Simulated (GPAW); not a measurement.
# MnGaAs2 (GaAs8x111 Mn2 nn): parallel and opposed starts

Aim: find out whether MnGaAs2 (GaAs8x111 Mn2 nn) carries moments, and which collinear order costs least.

Program: GPAW 26.7.0. Level of theory: PBE with U = 4 eV on Mn d; plane waves with GPAW's PAW setups, scalar-relativistic. Results are calculated unless marked as measured.

## (1) Starting point

The structure is tetragonal, space group P-4m2 (No. 115). The conventional cell has a = 3.997 Å, b = 3.997 Å, c = 5.653 Å, α = 90.00°, β = 90.00°, γ = 90.00°. Mn has 4 As at 2.45 Å nearest. Nearest to As lie 2 Mn at 2.45 Å and 2 Ga at 2.45 Å. Nearest to Ga lie 4 As at 2.45 Å. substitutional dopants on the host's lattice, its constants typed without a cited source, atoms not relaxed. Farther neighbours are not listed.

The cell is a made-up one and need not be a known phase.

## (2) Run 1 (ferro ++)

Parallel moments need no larger cell; this start tests for a ferromagnetic state only. A Hubbard term is added for the open shell, at a value in common use.

File order1.py:

```python
import json
import numpy as np
from ase import Atoms
from ase.parallel import paropen, parprint
from gpaw import GPAW

atoms = Atoms(['Mn', 'As', 'Mn', 'As', 'Ga', 'As', 'Ga', 'As'],
    cell=[[5.653, 0.0, 0.0],
         [0.0, 5.653, 0.0],
         [0.0, 0.0, 5.653]],
    scaled_positions=[[0.0, 0.0, 0.0],
         [0.25, 0.25, 0.25],
         [0.0, 0.5, 0.5],
         [0.25, 0.75, 0.75],
         [0.5, 0.0, 0.5],
         [0.75, 0.25, 0.75],
         [0.5, 0.5, 0.0],
         [0.75, 0.75, 0.25]],
    pbc=True,
    magmoms=[4.5, 0.0, 4.5, 0.0, 0.0, 0.0, 0.0, 0.0])
atoms.calc = GPAW(mode={'name': 'pw', 'ecut': 450},
    xc='PBE',
    kpts={'size': (5, 5, 5), 'gamma': True},
    occupations={'name': 'fermi-dirac', 'width': 0.05},
    convergence={'density': 1e-05, 'energy': 1e-05},
    maxiter=200,
    mixer={'name': 'pulay', 'beta': 0.05, 'nmaxold': 6, 'weight': 50},
    setups={'Mn': ':d,4.0'},
    symmetry={'tolerance': 1e-4},
    txt='order1.txt')
e = atoms.get_potential_energy(force_consistent=True)
res = {'free_energy': e, 'energy_sigma0': atoms.get_potential_energy(), 'fermi_energy': atoms.calc.get_fermi_level()}
res['moments'] = atoms.get_magnetic_moments().tolist()
res['total'] = atoms.get_magnetic_moment()
parprint('site moments (muB):', np.round(res['moments'], 3))
parprint(f"total moment: {res['total']:.3f} muB")
parprint(f'free energy: {e:.6f} eV')
atoms.calc.write('order1.gpw')
with paropen('results.json', 'w') as f:
    json.dump(res, f)
```

Started as:

```console
> OMP_NUM_THREADS=1 mpirun -n 4 gpaw python order1.py > order1.log
```

Numbers of over 12 decimals in the logs are rounded to 6 here.

Output:

```text
site moments (muB): [ 4.183 -0.155  4.183 -0.155  0.034 -0.155  0.034 -0.155]
total moment: 8.000 muB
free energy: -41.694816 eV

--- order1.txt ---
Input parameters:
  mode=PW(ecut=450),
  convergence={'density': 1e-05, 'energy': 1e-05},
  kpts=MonkhorstPack(size=(5, 5, 5), gamma=True),
  maxiter=200,
  mixer=Pulay(name='pulay', nmaxold=6, beta=0.05, weight=50, sigma=0.015, g_ss=None),
  occupations=Occupations(name='fermi-dirac', width=0.05),
  setups={'Mn': ':d,4.0'},
  symmetry=Symmetry(tolerance=0.0001),
  xc=XC(name='PBE')

Diagonalizing LCAO Hamiltonian
Converting LCAO to pw mode
    .-------------.
   /|             |
  / |  As         |
 *  |             |
 |  |       As    |
 |Mn|             |
 |  |   Ga    As  |
 |  .-------------.
 | / As          /
 |/      Ga     /
 Mn------------*

Atoms  # Å, Bohr magnetons
|   | symbol |        x |        y |        z |    initial magnetic moments |
|---|--------|----------|----------|----------|-----------------------------|
| 0 |     Mn | 0.000000 | 0.000000 | 0.000000 | ( 0.0000,  0.0000,  4.5000) |
| 1 |     As | 1.413250 | 1.413250 | 1.413250 | ( 0.0000,  0.0000,  0.0000) |
| 2 |     Mn | 0.000000 | 2.826500 | 2.826500 | ( 0.0000,  0.0000,  4.5000) |
| 3 |     As | 1.413250 | 4.239750 | 4.239750 | ( 0.0000,  0.0000,  0.0000) |
| 4 |     Ga | 2.826500 | 0.000000 | 2.826500 | ( 0.0000,  0.0000,  0.0000) |
| 5 |     As | 4.239750 | 1.413250 | 4.239750 | ( 0.0000,  0.0000,  0.0000) |
| 6 |     Ga | 2.826500 | 2.826500 | 0.000000 | ( 0.0000,  0.0000,  0.0000) |
| 7 |     As | 4.239750 | 4.239750 | 1.413250 | ( 0.0000,  0.0000,  0.0000) |

Unit cell  # Å
| periodic |        x |        y |        z |  lengths |    angles |
|----------|----------|----------|----------|----------|-----------|
|      yes | 5.653000 | 0.000000 | 0.000000 | 5.653000 | 90.000000 |
|      yes | 0.000000 | 5.653000 | 0.000000 | 5.653000 | 90.000000 |
|      yes | 0.000000 | 0.000000 | 5.653000 | 5.653000 | 90.000000 |

Number of symmetries: 8

BZ-sampling:
  Number of BZ points: 125
  Number of IBZ points: 18

  Monkhorst-Pack size: [5, 5, 5]
  Monkhorst-Pack shift: [0, 0, 0]

K-points  # in reciprocal-cell coordinates
|     |                                coordinates |     weight |
|-----|--------------------------------------------|------------|
|   0 | (  0.00000000,   0.00000000,   0.00000000) | 0.00800000 |
|   1 | (  0.00000000,   0.20000000,   0.00000000) | 0.03200000 |
|   2 | (  0.00000000,   0.20000000,   0.20000000) | 0.03200000 |
|   3 | (  0.00000000,   0.40000000,   0.00000000) | 0.03200000 |
|   4 | (  0.00000000,   0.40000000,   0.20000000) | 0.06400000 |
|   5 | (  0.00000000,   0.40000000,   0.40000000) | 0.03200000 |
|   6 | (  0.20000000,   0.00000000,   0.00000000) | 0.01600000 |
|   7 | (  0.20000000,   0.20000000,   0.00000000) | 0.06400000 |
|   8 | (  0.20000000,   0.20000000,   0.20000000) | 0.06400000 |
|   9 | (  0.20000000,   0.40000000,   0.00000000) | 0.06400000 |
| ... |                                            |            |
|  17 | (  0.40000000,   0.40000000,   0.40000000) | 0.06400000 |

Plane wave coefficients: 3933
Cutoff: 450.000000 eV

Spin-components: 2 (collinear spins)
Bands:           43
Projectors:      42
Spin-degeneracy: 1
Datatype:        complex128

Parallelization:
  kpt:    4
  domain: 1
  band:   1

Density:
  Valence electrons: 56.0
  Components: 2
  Grid points: [28 28 28]
  Charge: 0.0  # |e|

Potential:
  Grid points: [28 28 28]

species:
  Mn:
    name:    Manganese
    Z:       25.0
    valence: 15
    core:    10
    charge:  0.0  # [|e|]
    Hubbard: {U: 4.0,  # eV
              l: 2,
              scale: True}
    compensation charges:
      type: gauss
      rc: 0.38  # [Å]
      lmax: 2
    cutoffs:
      filter: 2.14  # [Å]
      core: 0.86  # [Å]
    projectors
    | kind |    occ | energy [eV] | rcut [Å] |
    |------|--------|-------------|----------|
    |   3s |  2.000 |     -85.859 |    1.275 |
    |   4s |  2.000 |      -5.106 |    1.275 |
    |   3p |  6.000 |     -54.597 |    1.281 |
    |   4p |  0.000 |      -1.371 |    1.281 |
    |   3d |  5.000 |      -6.771 |    1.138 |
    |    d |        |      20.441 |    1.138 |

    Using partial waves for Mn as LCAO basis

  As:
    name:    Arsenic
    Z:       33.0
    valence: 5
    core:    28
    charge:  0.0  # [|e|]
    compensation charges:
      type: gauss
      rc: 0.33  # [Å]
      lmax: 2
    cutoffs:
      filter: 1.87  # [Å]
      core: 2.96  # [Å]
    projectors
    | kind |    occ | energy [eV] | rcut [Å] |
    |------|--------|-------------|----------|
    |   4s |  2.000 |     -14.487 |    1.058 |
    |   4p |  3.000 |      -5.196 |    1.058 |
    |    s |        |      12.725 |    1.058 |
    |    p |        |      22.016 |    1.058 |
    |    d |        |       0.000 |    1.058 |

    Using partial waves for As as LCAO basis

  Ga:
    name:    Gallium
    Z:       31.0
    valence: 3
    core:    28
    charge:  0.0  # [|e|]
    compensation charges:
      type: gauss
      rc: 0.37  # [Å]
      lmax: 2
    cutoffs:
      filter: 2.06  # [Å]
      core: 4.17  # [Å]
    projectors
    | kind |    occ | energy [eV] | rcut [Å] |
    |------|--------|-------------|----------|
    |   4s |  2.000 |      -8.945 |    1.164 |
    |   4p |  1.000 |      -2.580 |    1.164 |
    |    s |        |      18.266 |    1.164 |
    |    p |        |      24.631 |    1.164 |
    |    d |        |       0.000 |    1.164 |

    Using partial waves for Ga as LCAO basis

Reference energy: -414809.413604  # eV

eigensolver:
  PPCG
  Converge bands: occupied
  niter=2

density mixing:
  Pulay-Mixer
  Linear mixing parameters: 0.05
  Old densities: 6
  Fourier metric: weight=50, sigma=0.015

occupation numbers:
  Fermi-Dirac:
    width: 0.0500  # eV

poisson solver:
  ecut: 3600.000000  # eV

xc functional:
  name: PBE with 2 nearest neighbor stencil

convergence criteria:
- Maximum integral of absolute [dens]ity change: 1e-05 electrons / valence electron
- Maximum [total energy] change in last 3 cyles: 1e-05 eV / valence electron
- Maximum integral of absolute [eigenst]ate change: 4e-08 eV^2 / valence electron
maximum number of iterations: 200

SCF iterations
|iter     |      energy | eigst |  dens |  magmom |
|---------|-------------|-------|-------|---------|
|iter:   1|       0s |  -41.799302 | +0.08 |       |  +9.0158|
|iter:   2|       3s |  -41.744799 | -1.75 | -0.98 |  +8.9650|
|iter:   3|       6s |  -41.572724 | -1.92 | -1.01 |  +8.6578|
|iter:   4|       9s |  -41.587431 | -2.91 | -1.22 |  +8.5575|
|iter:   5|      12s |  -41.672073 | -1.94 | -1.29 |  +8.1812|
|iter:   6|      15s |  -41.679937 | -3.27 | -1.70 |  +8.1009|
|iter:   7|      17s |  -41.687755 | -2.81 | -1.90 |  +8.0053|
|iter:   8|      20s |  -41.686865 | -4.34 | -2.34 |  +8.0157|
|iter:   9|      23s |  -41.687836 | -4.80 | -2.44 |  +8.0024|
|iter:  10|      26s |  -41.688665 | -4.37 | -2.61 |  +7.9985|
|iter:  11|      29s |  -41.688638 | -6.02 | -3.13 |  +7.9991|
|iter:  12|      32s |  -41.688652c| -7.09 | -3.11 |  +7.9990|
|iter:  13|      35s |  -41.688714c| -5.84 | -3.14 |  +7.9988|
|iter:  14|      38s |  -41.688723c| -6.90 | -3.36 |  +7.9990|
|iter:  15|      40s |  -41.688744c| -6.13 | -3.44 |  +8.0001|
|iter:  16|      43s |  -41.688744c| -7.67c| -3.88 |  +8.0001|
|iter:  17|      45s |  -41.688745c| -7.67c| -3.89 |  +8.0001|
|iter:  18|      46s |  -41.688745c| -8.14c| -3.97 |  +8.0001|
|iter:  19|      48s |  -41.688745c| -8.22c| -4.00 |  +8.0001|
|iter:  20|      49s |  -41.688746c| -7.71c| -4.03 |  +8.0000|
|iter:  21|      51s |  -41.688747c| -7.54c| -4.15 |  +8.0000|
|iter:  22|      53s |  -41.688747c| -7.48c| -4.28 |  +8.0001|
|iter:  23|      55s |  -41.688747c| -8.66c| -4.86 |  +8.0001|
|iter:  24|      56s |  -41.688747c| -8.90c| -4.88 |  +8.0001|
|iter:  25|      58s |  -41.688747c| -9.13c| -5.04c|  +8.0001|

Converged in 25 steps
Energy contributions relative to reference atoms: (reference = -414809.413604)

Energy contributions:
  Kinetic:         122.206783
  Coulomb:        -106.854730
  Zero:              0.224920
  External:          0.000000
  Xc:              -57.259652
  Entropy:          -0.012137
  Spinorbit:         0.000000
  ----------------------------
  Free energy:     -41.694816
  Extrapolated:    -41.688747

dipole moment: (-25.190806, -27.034648, -27.034648)  # |e|*Ang

Total magnetic moment: (0.000000, 0.000000, 8.000063)

Local magnetic moments
|        x |        y |         z |
|----------|----------|-----------|
| 0.000000 | 0.000000 |  4.183137 |  # Mn   0
| 0.000000 | 0.000000 | -0.155347 |  # As   1
| 0.000000 | 0.000000 |  4.183137 |  # Mn   2
| 0.000000 | 0.000000 | -0.155347 |  # As   3
| 0.000000 | 0.000000 |  0.033988 |  # Ga   4
| 0.000000 | 0.000000 | -0.155347 |  # As   5
| 0.000000 | 0.000000 |  0.033988 |  # Ga   6
| 0.000000 | 0.000000 | -0.155347 |  # As   7

Fermi level: 4.542
Eigenvalues  # (at kpt = [0.000, 0.000, 0.000])
| band index |      eig [eV] | occ [0-1] |      eig [eV] | occ [0-1] |
|------------|---------------|-----------|---------------|-----------|
|          0 |       -76.751 |     1.000 |       -72.073 |     1.000 |
|        ... |               |           |               |           |
|         20 |         0.004 |     1.000 |         3.098 |     1.000 |
|         21 |         0.117 |     1.000 |         3.775 |     1.000 |
|         22 |         0.117 |     1.000 |         3.964 |     1.000 |
|         23 |         0.322 |     1.000 |         3.964 |     1.000 |
|         24 |         1.047 |     1.000 |         5.357 |     0.000 |
|         25 |         2.256 |     1.000 |         5.527 |     0.000 |
|         26 |         2.769 |     1.000 |         6.043 |     0.000 |
|         27 |         2.769 |     1.000 |         6.043 |     0.000 |
|         28 |         3.015 |     1.000 |         6.525 |     0.000 |
|         29 |         3.015 |     1.000 |         7.655 |     0.000 |
|         30 |         3.681 |     1.000 |         7.833 |     0.000 |
|         31 |         5.943 |     0.000 |         7.838 |     0.000 |
|         32 |         6.159 |     0.000 |         7.875 |     0.000 |
|         33 |         6.159 |     0.000 |         9.227 |     0.000 |
|         34 |         6.290 |     0.000 |         9.227 |     0.000 |
|        ... |               |           |               |           |
|         42 |         9.998 |     0.000 |        10.984 |     0.000 |

No gap
No difference between direct/indirect transitions
```

Run time: 64 s. Hardware: 4 MPI ranks of Arm Neoverse V1, shared host; peak memory 0.92 GiB; 4.3 min of CPU time.

Spin moment in the augmentation sphere by atom:

| atom | spin moment in the augmentation sphere (μB) |
| --- | --- |
| Mn1 | 4.18 |
| As2 | -0.16 |
| Mn3 | 4.18 |
| As4 | -0.16 |
| Ga5 | 0.03 |
| As6 | -0.16 |
| Ga7 | 0.03 |
| As8 | -0.16 |

This step gave:

```yaml
magnetization: 8.000 μB
final_state: ferromagnetic
```

After 25 cycles the largest moment stands at 4.18 μB.

[end of part 1 of 2]

[Logs and program files are shortened in this print: banners, set-up blocks, solver, clock and traceback lines can be left out without a mark of their own.]

[Logs are printed without paths, hosts, clocks, repeated set-up lines and the standing remarks that a program may print on its own settings, such as how far it seeks lower states.]

[Hosts, paths, dates, database ids (printed as entryN), source tags and the programs' standing remarks are cut or masked in the printed files.]

[Where a cell is said to come from a database of computed structures, the database is the Materials Project.]
